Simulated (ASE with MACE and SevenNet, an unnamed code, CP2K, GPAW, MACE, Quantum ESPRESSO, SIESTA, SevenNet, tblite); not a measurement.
# Machine-learned potentials on random rock-salt alloy of NbC and TiC (64 atoms): settings against a plane-wave reference

Aim: run random rock-salt alloy of NbC and TiC (64 atoms) in machine-learned potentials and see how near its forces come to a plane-wave reference.

Method: the method is named at each step, in ASE with MACE and SevenNet.

**1. Set-up**

The cell holds 64 atoms: 20 Ti, 32 C and 12 Nb. Cell: a = 8.762 Å, b = 8.762 Å, c = 8.762 Å, α = 90.0°, β = 90.0°, γ = 90.0°. It derives from NbC (rock-salt), repeated 2×2×2. Rock-salt NbC, 2 x 2 x 2 conventional cells, 20 of 32 Nb sites given to Ti at random (x = 0.625), lattice by Vegard's rule (a = 4.381 Å); not relaxed, displaced by a Gaussian of 0.02 Å. Then every atom was moved at random, 0.02 Å r.m.s. a Cartesian component.

The yardstick, on the same geometry:

| Property | Result |
| --- | --- |
| method | Kohn-Sham DFT, PBE, PAW, plane waves (unnamed code); cutoff 420 eV, Γ point, fermi-dirac smearing of 0.05 eV; PAW set soft_2 |
| r.m.s. force component | 0.5164 eV/Å |
| longest force | 2.163 eV/Å |
| pressure | 2.989 GPa |
| spacing of highest filled and lowest empty level | 0.3694 eV |
| SCF cycles | 7 |
| time | 11 s on 4 threads of Arm Neoverse V1, shared host |
| CPU time | 35 s |

**2. MACE MPA-0 medium potential**

Method: machine-learned interatomic potential MACE MPA-0 medium, trained on PBE(+U) plane-wave data.

The input, run.py:

```python
import numpy as np
from ase.io import read
import mlip  # loads the published weights by name

atoms = read("structure.xyz")
atoms.calc = mlip.calc("mace-mpa-0-medium")
energy = atoms.get_potential_energy()
forces = atoms.get_forces()
print(f"energy {energy:.6f} eV")
print("forces (eV/A)")
for i, (a, f) in enumerate(zip(atoms, forces)):
    print(f"{i:4d} {a.symbol:2s} {f[0]:10.5f} {f[1]:10.5f} {f[2]:10.5f}")
stress = -atoms.get_stress(voigt=False) * 160.21766
print("stress (GPa, compression positive)")
for row in stress:
    print(" ".join(f"{x:10.4f}" for x in row))
```

The input, structure.xyz:

```xyz
64
Lattice="8.76240 0.00000 0.00000 0.00000 8.76240 0.00000 0.00000 0.00000 8.76240" Properties=species:S:1:pos:R:3 pbc="T T T"
Ti 0.01402 0.02208 0.01910
C 2.21943 0.00105 0.01367
Nb 8.73410 2.17886 2.21733
C 2.20716 2.21908 2.18210
Ti 2.19095 0.01717 2.18052
C 8.74470 0.05012 2.17518
Ti 2.12918 2.22784 8.75776
C 0.01849 2.20050 8.76012
Ti 8.74619 0.00692 4.36613
C 2.22556 0.04740 4.34501
Ti 0.00131 2.23836 6.59581
C 2.20357 2.23336 6.59152
Ti 2.23546 8.74768 6.55173
C 8.73489 0.04802 6.56768
Nb 2.22223 2.20830 4.36026
C 8.74873 2.13846 4.40241
Nb 0.01901 4.40074 8.75986
C 2.18727 4.36683 8.72078
Nb 8.70737 6.56803 2.19262
C 2.18674 6.53316 2.19735
Ti 2.24063 4.42370 2.15213
C 8.73252 4.44035 2.24151
Nb 2.17316 6.55428 8.74873
C 8.75627 6.56321 8.74978
Nb 0.03873 4.35605 4.39023
C 2.16002 4.38602 4.35351
Ti 0.01989 6.60781 6.60264
C 2.20541 6.56146 6.55857
Ti 2.16510 4.39934 6.57049
C 0.07790 4.37612 6.49154
Nb 2.18228 6.60957 4.39373
C 8.72709 6.61088 4.36332
Ti 4.37778 8.73427 8.75635
C 6.59318 8.72954 8.75022
Ti 4.38576 2.14171 2.18341
C 6.54762 2.22328 2.18403
Nb 6.54061 8.73410 2.17754
C 4.38821 0.04627 2.18350
Nb 6.58503 2.19586 8.74286
C 4.34966 2.14679 0.03619
Ti 4.36665 0.02839 4.37550
C 6.54814 0.01604 4.39294
Nb 4.38444 2.19174 6.56637
C 6.54928 2.23362 6.56637
Nb 6.58862 0.02331 6.54709
C 4.37025 8.72595 6.60203
Ti 6.55112 2.15283 4.40582
C 4.36534 2.22320 4.36709
Ti 4.42571 4.39110 0.00131
C 6.56199 4.37910 8.73603
Ti 4.38900 6.58731 2.16826
C 6.56435 6.58854 2.21435
Ti 6.62078 4.37857 2.20252
C 4.43071 4.34606 2.18543
Ti 6.58932 6.54245 0.02453
C 4.37831 6.56348 0.00184
[... 4 atom lines left out ...]
Ti 6.58459 4.38856 6.55489
C 4.34282 4.39023 6.56286
Ti 6.54008 6.62069 4.39277
C 4.37165 6.56978 4.41310
```

Launch:

```console
> OMP_NUM_THREADS=1 python run.py > output.txt
```

The program printed:

```text
energy -617.958079 eV
forces (eV/A)
   0 Ti    0.05150   -0.16941   -0.45808
   1 C    -0.47204    0.32703   -0.26255
   2 Nb    0.38036    0.46620   -0.28468
   3 C    -0.00422   -0.25926   -0.46253
   4 Ti    0.09413   -0.09189   -0.12442
   5 C     0.60893   -0.64280    0.17760
   6 Ti    0.96974   -0.45970    0.10533
   7 C     0.03519   -0.47211   -0.32462
   8 Ti    0.14696    0.08791    0.31206
   9 C    -0.54923   -0.66491    0.44720
  10 Ti    0.21085   -0.71937   -0.39628
  11 C    -0.64487   -0.60194    0.07883
  12 Ti   -0.52719    0.44318    0.35619
  13 C     1.03118   -0.42999    0.06225
  14 Nb   -0.69821   -0.24192    0.24556
  15 C    -0.27693    0.35198    0.24584
  16 Nb   -0.41446   -0.25980   -0.09109
  17 C     0.51604   -0.13122    0.58029
  18 Nb    0.85684    0.57894    0.01869
  19 C     0.48847    0.75303   -0.20840
  20 Ti   -0.26218   -0.52627    0.20531
  21 C     0.63456   -0.90367   -1.06173
  22 Nb    0.41960    0.46951    0.31305
  23 C    -0.40376    0.77746   -0.35187
[...]
56 Nb   -0.19629    1.03732    0.37208
  57 C     0.28684    0.02961   -0.54076
  58 Ti    0.74774   -0.04619   -0.32953
  59 C    -0.26961   -0.73056    0.22049
  60 Ti   -0.14690    0.35384    0.00960
  61 C     0.69790    0.27738    0.52565
  62 Ti    0.06398   -0.47648    0.22430
  63 C     0.39028    0.62082   -0.43683
stress (GPa, compression positive)
    4.9743    -0.0241     0.0263
   -0.0241     4.8538     0.0137
    0.0263     0.0137     4.5368
```

Banners, paths, timers and routine set-up lines are dropped from the logs unmarked, and long logs keep their key lines alone; longer cuts are marked.

Against the reference:

```yaml
r_m_s_force_component: 0.4691 eV/Å
r_m_s_difference_of_force_components: 208.1 meV/Å
longest_difference_of_force_vectors: 839.9 meV/Å
force_difference_over_r_m_s_force: 40.3 %
slope_of_forces_against_the_reference_s: 0.8314
correlation_of_force_components: 0.9152
pressure: 4.788 GPa
pressure_difference: 1.8 GPa
```

Length of the force difference by element (eV/Å):

```
element  atoms  mean  most
      C     32  0.23  0.40
     Nb     12  0.49  0.84
     Ti     20  0.36  0.56
```

Local excerpt of 9 atoms (numbers count through the whole input) about C30, which bears the longest force; x, y, z are measured from there.

```
atom      x      y      z  distance (Å)  bonds     Fx     Fy  Fz (eV/Å)
 C30   0.00   0.00   0.00          0.00      6  -1.29   0.40       1.58
Ti29   2.09   0.02   0.08          2.09      6   0.59  -0.16      -0.06
Nb25  -0.04  -0.02  -2.10          2.10      6  -0.97   0.49      -0.16
Ti11  -0.08  -2.14   0.10          2.14      6   0.21  -0.72      -0.40
Ti27  -0.06   2.23   0.11          2.24      6  -0.32  -0.02      -0.56
Ti61  -2.26   0.01   0.06          2.26      6  -0.15   0.35       0.01
Nb17  -0.06   0.02   2.27          2.27      6  -0.41  -0.26      -0.09
 C26   2.08   0.01  -2.14          2.98      6   0.76   0.29       0.03
 C12   2.13  -2.14   0.10          3.02      6  -0.64  -0.60       0.08
```

Atoms are counted from 1 here, from 0 in the log.

Forces lie 40 % from the reference's.

**3. MACE MP-0b2 small potential**

Method: machine-learned interatomic potential MACE MP-0b2 small, trained on PBE(+U) plane-wave data.

Changes to run.py since step 2:

```diff
@@ -5,3 +5,3 @@
 atoms = read("structure.xyz")
-atoms.calc = mlip.calc("mace-mpa-0-medium")
+atoms.calc = mlip.calc("mace-mp-0b2-small")
 energy = atoms.get_potential_energy()
```

structure.xyz is that of step 2.

The program printed:

```text
energy -618.271291 eV
forces (eV/A)
   0 Ti    0.31086   -0.09192   -0.51601
   1 C    -0.42014    0.22740   -0.33117
   2 Nb    0.42352    0.47259   -0.26423
   3 C    -0.10927   -0.25115   -0.39044
   4 Ti    0.35028   -0.07441   -0.27291
   5 C     0.47499   -0.56524    0.16891
   6 Ti    0.94642   -0.54885    0.07318
   7 C    -0.01154   -0.28513   -0.13579
   8 Ti    0.32946    0.13190    0.35759
   9 C    -0.53148   -0.65017    0.47950
  10 Ti    0.27685   -0.62365   -0.31430
  11 C    -0.51475   -0.77868    0.03588
  12 Ti   -0.67485    0.47678    0.42079
  13 C     0.89046   -0.41985    0.07601
  14 Nb   -0.63862   -0.38268    0.27214
  15 C    -0.12900    0.52766    0.11995
  16 Nb   -0.42976   -0.28756   -0.20740
  17 C     0.59383   -0.09458    0.53832
  18 Nb    0.81697    0.56017   -0.05971
  19 C     0.41969    0.85088   -0.12834
  20 Ti   -0.12115   -0.64440   -0.02725
  21 C     0.62856   -0.82556   -0.87367
  22 Nb    0.48011    0.49203    0.14556
  23 C    -0.25898    0.58082   -0.24106
[...]
56 Nb   -0.10234    0.94058    0.15895
  57 C     0.27715    0.11484   -0.48956
  58 Ti    0.75742   -0.06958   -0.09833
  59 C    -0.30007   -0.56542    0.26534
  60 Ti    0.00355    0.49368    0.10498
  61 C     0.75554    0.25456    0.44802
  62 Ti   -0.01106   -0.52796    0.26010
  63 C     0.17993    0.41411   -0.48594
stress (GPa, compression positive)
    6.6805    -0.0127    -0.0575
   -0.0127     6.5316    -0.0071
   -0.0575    -0.0071     6.6523
```

Hardware: 1 thread.

Compared with the plane-wave run:

```
r.m.s. force component                  : 0.4391 eV/Å
r.m.s. difference of force components   : 185.6 meV/Å
longest difference of force vectors     : 785.8 meV/Å
force difference over r.m.s. force      : 35.95 %
slope of forces against the reference's : 0.797
correlation of force components         : 0.9372
pressure                                : 6.622 GPa
pressure difference                     : 3.633 GPa
```

Against the first run (40 %), the force difference from the reference is 36 %.

**4. SevenNet 0 potential**

Method: machine-learned interatomic potential SevenNet 0, trained on PBE(+U) plane-wave data.

Changes to run.py since step 3:

```diff
@@ -5,3 +5,3 @@
 atoms = read("structure.xyz")
-atoms.calc = mlip.calc("mace-mp-0b2-small")
+atoms.calc = mlip.calc("7net-0")
 energy = atoms.get_potential_energy()
```

structure.xyz is that of step 3.

The program printed:

```text
energy -618.490295 eV
forces (eV/A)
   0 Ti    0.31893   -0.10450   -0.46251
   1 C    -0.40692    0.26210   -0.26376
   2 Nb    0.28119    0.26513   -0.04207
   3 C    -0.06010   -0.15111   -0.32516
   4 Ti    0.18652   -0.01032   -0.18377
   5 C     0.48678   -0.53928    0.10780
   6 Ti    0.77312   -0.42989    0.09223
   7 C    -0.01498   -0.24806   -0.16215
   8 Ti    0.22229    0.11034    0.37955
   9 C    -0.46720   -0.55422    0.38384
  10 Ti    0.29551   -0.60668   -0.38701
  11 C    -0.49308   -0.53094    0.01834
  12 Ti   -0.65229    0.45786    0.32044
  13 C     0.86921   -0.31291    0.04909
  14 Nb   -0.63441   -0.39702    0.16138
  15 C    -0.19066    0.36559    0.13772
  16 Nb   -0.31562   -0.19308   -0.30100
  17 C     0.41769   -0.13617    0.41820
  18 Nb    0.41652    0.61106    0.07792
  19 C     0.32938    0.59440   -0.11366
  20 Ti    0.07573   -0.44667   -0.03238
  21 C     0.53577   -0.71017   -0.93105
  22 Nb    0.43517    0.40742    0.10685
  23 C    -0.27323    0.52600   -0.22398
[...]
56 Nb    0.21665    0.85646    0.01327
  57 C     0.21790    0.03066   -0.43951
  58 Ti    0.74584   -0.15648   -0.16551
  59 C    -0.22751   -0.58512    0.21903
  60 Ti   -0.03946    0.54335   -0.13289
  61 C     0.57739    0.15462    0.38231
  62 Ti   -0.05987   -0.37154    0.37762
  63 C     0.27004    0.45000   -0.39094
stress (GPa, compression positive)
    5.4358     0.0253     0.1453
    0.0253     5.2600    -0.0130
    0.1453    -0.0130     5.2064
```

Numbers from this run, and their distance from the reference:

| Property | Result |
| --- | --- |
| r.m.s. force component | 0.3901 eV/Å |
| r.m.s. difference of force components | 191.3 meV/Å |
| longest difference of force vectors | 711.2 meV/Å |
| force difference over r.m.s. force | 37.05 % |
| slope of forces against the reference's | 0.7167 |
| correlation of force components | 0.9487 |
| pressure | 5.301 GPa |
| pressure difference | 2.312 GPa |

Against the first run (40 %), the force difference from the reference is 37 %.

**5. Side by side**

Differences are against the plane-wave reference, forces as r.m.s. over components; share is that over the reference's r.m.s. force, slope the least-squares factor from reference forces to these. Total energies of different programs have different zeros and aren't compared.

```
                        run  Δ force, r.m.s. (meV/Å)  share (%)  slope  Δ pressure (GPa)  cores  CPU time  memory (GiB)
                  reference                        -          -      -                 -      4      35 s          0.96
MACE MPA-0 medium potential                      208       40.3  0.831              1.80      1         -             -
MACE MP-0b2 small potential                      186       35.9  0.797              3.63      1         -             -
       SevenNet 0 potential                      191       37.0  0.717              2.31      1         -             -
```

CPU time is summed over cores on a shared host, where runs went side by side, so it is rough. Memory under MPI is the largest rank's times the ranks.

A second geometry, displaced anew (every atom was moved at random, 0.04 Å r.m.s. a Cartesian component), gives an energy difference that all programs can be tested on. The reference puts it at 33.01 meV/atom.

```
                        run  energy less the first geometry's (meV/atom)  error (meV/atom)  force share at the second geometry (%)
MACE MPA-0 medium potential                                        32.27            -0.739                                    29.8
MACE MP-0b2 small potential                                        27.62             -5.38                                    31.5
       SevenNet 0 potential                                        22.23             -10.8                                    37.2
```

**6. Outcome**

```json
{
 "nearest in forces": "MACE MP-0b2 small potential, 36 %"
}
```

Machine-learned potentials differ by 36 % (MACE MP-0b2 small potential) to 40 % (MACE MPA-0 medium potential); they were trained on other programs' data. Among those trained on PBE data the slope goes as low as 0.72, which softening far from their training structures can give, though the reference's k-sampling is untested too. The energy difference between the two geometries, 33.0 meV/atom in the reference, is met best by MACE MPA-0 medium potential (-0.739) and worst by SevenNet 0 potential (-10.8). Machine-learned potentials mimic data converged in k, so the reference's own k-point error enters their differences. The host structure and its lattice constant were typed by rule, without a check against the phase diagram. The reference's pressure of 3.0 GPa belongs to a cell and atoms that aren't relaxed at this level. The electronic-structure runs sample only Γ, in a cell whose shortest periodic width is 9 Å.

[Also dropped from logs without a mark: logging warnings of Python, and SIESTA's first energy breakdown and zero terms.]

[Logs are printed without paths, hosts, clocks, repeated set-up lines and the standing remarks that a program may print on its own settings, such as how far it seeks lower states.]

[Hosts, paths, dates, database ids (printed as entryN), source tags and the programs' standing remarks are cut or masked in the printed files.]

[This study's Quantum ESPRESSO runs used version 7.5.]
